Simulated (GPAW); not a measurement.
# 1T-VS2 monolayer in an electric field, part 2 of 2

Aim: the dipole that a field along the normal induces in 1T-VS2 monolayer.

GPAW 26.7.0; GPAW, PAW setups; layer in a repeated cell with vacuum, relaxation of atoms and in-plane cell (the session's first sound run).

So far. Step 5 (Field on): The dipole is now -0.0242 e Å, against -1.3e-4 in the run without a field.

## (8) Field on

Level of this step: GPAW, PAW setups; slab in vacuum (GPAW).

Input file run.py:

```python
import json
import numpy as np
from ase import Atoms
from gpaw import GPAW, PW
from gpaw.external import ConstantElectricField

slab = Atoms(
    ['S', 'V', 'S'],
    positions=[
        [1.59560, 0.92122, 9.00000],
        [-0.00000, -0.00000, 10.47235],
        [0.00000, 1.84243, 11.94468]],
    cell=[[3.19119, 0.0, 0.0], [-1.5956, 2.76365, 0.0], [0.0, 0.0, 20.9447]],
    pbc=[True, True, False],
    magmoms=[0.0, 1.0, 0.0])

slab.calc = GPAW(mode=PW(400), xc='PBE', kpts={'size': (12, 12, 1), 'gamma': True},
                 occupations={'name': 'fermi-dirac', 'width': 0.05}, nbands='160%',
                 convergence={'density': 1e-05}, maxiter=200,
                 poissonsolver={'dipolelayer': 'xy'},
                 external=ConstantElectricField(0.1, [0, 0, 1]),
                 symmetry={'tolerance': 1e-3}, txt='slab.txt')
result = {}
energy = slab.get_potential_energy()
fermi = slab.calc.get_fermi_level()
v = slab.calc.get_electrostatic_potential().mean((0, 1)) - fermi
n = slab.calc.get_pseudo_density().mean((0, 1))
L = slab.cell[2, 2]
z = np.arange(len(v)) * L / len(v)
low, high = slab.positions[:, 2].min(), slab.positions[:, 2].max()
below, above = np.interp([low - 6.8, high + 6.8], z, v)
slopes = [np.interp(x, z, np.gradient(v, z)) for x in (low - 6.8, high + 6.8)]
eps = np.array([[slab.calc.get_eigenvalues(k, s) for k in range(len(slab.calc.get_ibz_k_points()))]
                for s in range(slab.calc.get_number_of_spins())]) - fermi
top, bottom = eps[eps < 0].max(), eps[eps > 0].min()
dipole = slab.get_dipole_moment()[2]
print(f'energy {energy:.4f} eV, Fermi level {fermi:.4f} eV, dipole {dipole:.5f} e A')
print(f'potential 6.8 A off the faces, from the Fermi level: lower {below:.4f} eV, upper {above:.4f} eV')
print(f'slope of the potential there: lower {slopes[0]:.5f}, upper {slopes[1]:.5f} eV/A')
print(f'nearest levels on the mesh: {top:.4f} and {bottom:.4f} eV')
print('magnetic moment', round(slab.get_magnetic_moment(), 3))
result.update(energy=energy, fermi=fermi, dipole=dipole, below=below, above=above, slopes=slopes, edges=[top, bottom],
              z=z.tolist(), v=v.tolist(), n=n.tolist(), positions=slab.positions.tolist(),
              forces=slab.get_forces(apply_constraint=False).tolist(), moments=slab.get_magnetic_moments().tolist())
json.dump(result, open('result.json', 'w'))
```

Started as:

```console
OMP_NUM_THREADS=1 OPENBLAS_NUM_THREADS=1 python run.py
```

Log:

```text
energy -19.2264 eV, Fermi level -2.0909 eV, dipole 0.02422 e A
potential 6.8 A off the faces, from the Fermi level: lower 5.7735 eV, upper 5.2766 eV
slope of the potential there: lower 0.00001, upper -0.00002 eV/A
nearest levels on the mesh: -0.0662 and 0.0071 eV
magnetic moment 0.347
```

It took 2.8 min on 1 thread of Intel Xeon Platinum 8488C (Sapphire Rapids), shared host; peak memory 0.4 GiB.

Table of electrostatic potential energy of an electron (without an applied field's), less the Fermi level, planar mean by z:

| z (Å) | electrostatic potential energy of an electron (without an applied field's), less the Fermi level, planar mean (eV) |
| --- | --- |
| 0.0 | 5.53 |
| 0.5 | 5.77 |
| 1.0 | 5.77 |
| 1.5 | 5.77 |
| 2.0 | 5.77 |
| 2.5 | 5.77 |
| 3.0 | 5.77 |
| 3.5 | 5.77 |
| 4.0 | 5.77 |
| 4.5 | 5.77 |
| 5.0 | 5.77 |
| 5.5 | 5.77 |
| 6.0 | 5.77 |
| 6.5 | 5.75 |
| 7.0 | 5.68 |
| 7.5 | 5.32 |
| 8.0 | 3.59 |
| 8.5 | -4.16 |
| 9.0 | -18.4 |
| 9.5 | -7.22 |
| 10.0 | -8.09 |
| 10.5 | -14.7 |
| 11.0 | -7.25 |
| 11.5 | -8.58 |
| 12.0 | -18.2 |
| 12.5 | -3.03 |
| 13.0 | 3.49 |
| 13.5 | 4.92 |
| 14.0 | 5.20 |
| 14.5 | 5.26 |
| 15.0 | 5.27 |
| 15.5 | 5.28 |
| 16.0 | 5.28 |
| 16.5 | 5.28 |
| 17.0 | 5.28 |
| 17.5 | 5.28 |
| 18.0 | 5.28 |
| 18.5 | 5.28 |
| 19.0 | 5.28 |
| 19.5 | 5.28 |
| 20.0 | 5.28 |
| 20.5 | 5.28 |

The dipole is now 0.0242 e Å, against -1.3e-4 in the run without a field.

## (9) In a field

run.py: that of step 8 with these lines changed.

```diff
@@ -20,3 +20,3 @@
                  poissonsolver={'dipolelayer': 'xy'},
-                 external=ConstantElectricField(0.1, [0, 0, 1]),
+                 external=ConstantElectricField(0.2, [0, 0, 1]),
                  symmetry={'tolerance': 1e-3}, txt='slab.txt')
```

Log:

```text
energy -19.2300 eV, Fermi level -2.0920 eV, dipole 0.04844 e A
potential 6.8 A off the faces, from the Fermi level: lower 6.0236 eV, upper 5.0297 eV
slope of the potential there: lower 0.00001, upper -0.00002 eV/A
nearest levels on the mesh: -0.0661 and 0.0072 eV
magnetic moment 0.347
```

The job ended after 3.1 min (1 thread; peak memory 0.4 GiB).

Table of electrostatic potential energy of an electron (without an applied field's), less the Fermi level, planar mean by z:

z (Å), electrostatic potential energy of an electron (without an applied field's), less the Fermi level, planar mean (eV) and a bar from the least value:
```
      0.0        5.5 #############################
      0.5        6.0 ##############################
      1.0        6.0 ##############################
      1.5        6.0 ##############################
      2.0        6.0 ##############################
      2.5        6.0 ##############################
      3.0        6.0 ##############################
      3.5        6.0 ##############################
      4.0        6.0 ##############################
      4.5        6.0 ##############################
      5.0        6.0 ##############################
      5.5        6.0 ##############################
      6.0        6.0 ##############################
      6.5        6.0 ##############################
      7.0        5.9 ##############################
      7.5        5.6 #############################
      8.0        3.8 ###########################
      8.5       -4.0 ##################
      9.0      -18.2 
      9.5       -7.1 ##############
     10.0       -8.0 #############
     10.5      -14.7 ####
     11.0       -7.3 ##############
     11.5       -8.7 ############
     12.0      -18.3 
     12.5       -3.2 ###################
     13.0        3.3 ###########################
     13.5        4.7 ############################
     14.0        5.0 #############################
     14.5        5.0 #############################
     15.0        5.0 #############################
     15.5        5.0 #############################
     16.0        5.0 #############################
     16.5        5.0 #############################
     17.0        5.0 #############################
     17.5        5.0 #############################
     18.0        5.0 #############################
     18.5        5.0 #############################
     19.0        5.0 #############################
     19.5        5.0 #############################
     20.0        5.0 #############################
     20.5        5.0 #############################
```

The dipole is now 0.0484 e Å, against -1.3e-4 in the run without a field.

## (10) Field on

run.py: that of step 9 with these lines changed.

```diff
@@ -20,3 +20,3 @@
                  poissonsolver={'dipolelayer': 'xy'},
-                 external=ConstantElectricField(0.2, [0, 0, 1]),
+                 external=ConstantElectricField(0.3, [0, 0, 1]),
                  symmetry={'tolerance': 1e-3}, txt='slab.txt')
```

Log:

```text
energy -19.2360 eV, Fermi level -2.0938 eV, dipole 0.07267 e A
potential 6.8 A off the faces, from the Fermi level: lower 6.2748 eV, upper 4.7837 eV
slope of the potential there: lower 0.00001, upper -0.00002 eV/A
nearest levels on the mesh: -0.0660 and 0.0072 eV
magnetic moment 0.347
```

Elapsed: 3.2 min, on 1 thread; peak memory 0.41 GiB.

The dipole is now 0.0727 e Å, against -1.3e-4 in the run without a field.

## (11) The series

The members are put on one axis.

This step: induced dipole against applied field (GPAW 26.7.0).

The dipole along the normal by field:

| field (V/Å) | dipole along the normal (e·Å) |
| --- | --- |
| -0.200 | -0.0484 |
| -0.100 | -0.0242 |
| -0.050 | -0.0121 |
| 0.000 | -1.3e-4 |
| 0.050 | 0.0121 |
| 0.100 | 0.0242 |
| 0.200 | 0.0484 |
| 0.300 | 0.0727 |

## (12) Outcome

| Item | Value |
| --- | --- |
| work function, both faces | 5.53 eV |
| dipole along the normal | -1.3e-4 e Å |
| induced dipole per field | 0.242 e Å per V/Å |
| out-of-plane polarisability per area, α/(ε0 A) | 4.97 Å |

In words: The field induces 0.242 e Å per V/Å, a polarisable thickness α/(ε0 A) of 4.97 Å beside 2.94 Å between the outermost nuclei. A perfect conductor would give the distance between its two image planes; a dielectric of thickness t gives t(1 - 1/ε). The induced dipole is linear in the field over this range. One magnetic start was tried; another order may lie lower. The layer's cell and atoms come from the relaxation; spin-orbit coupling and temperature are left out.

[Logs are printed without paths, hosts, clocks, repeated set-up lines and the standing remarks that a program may print on its own settings, such as how far it seeks lower states.]

[Hosts, paths, dates, database ids (printed as entryN), source tags and the programs' standing remarks are cut or masked in the printed files.]
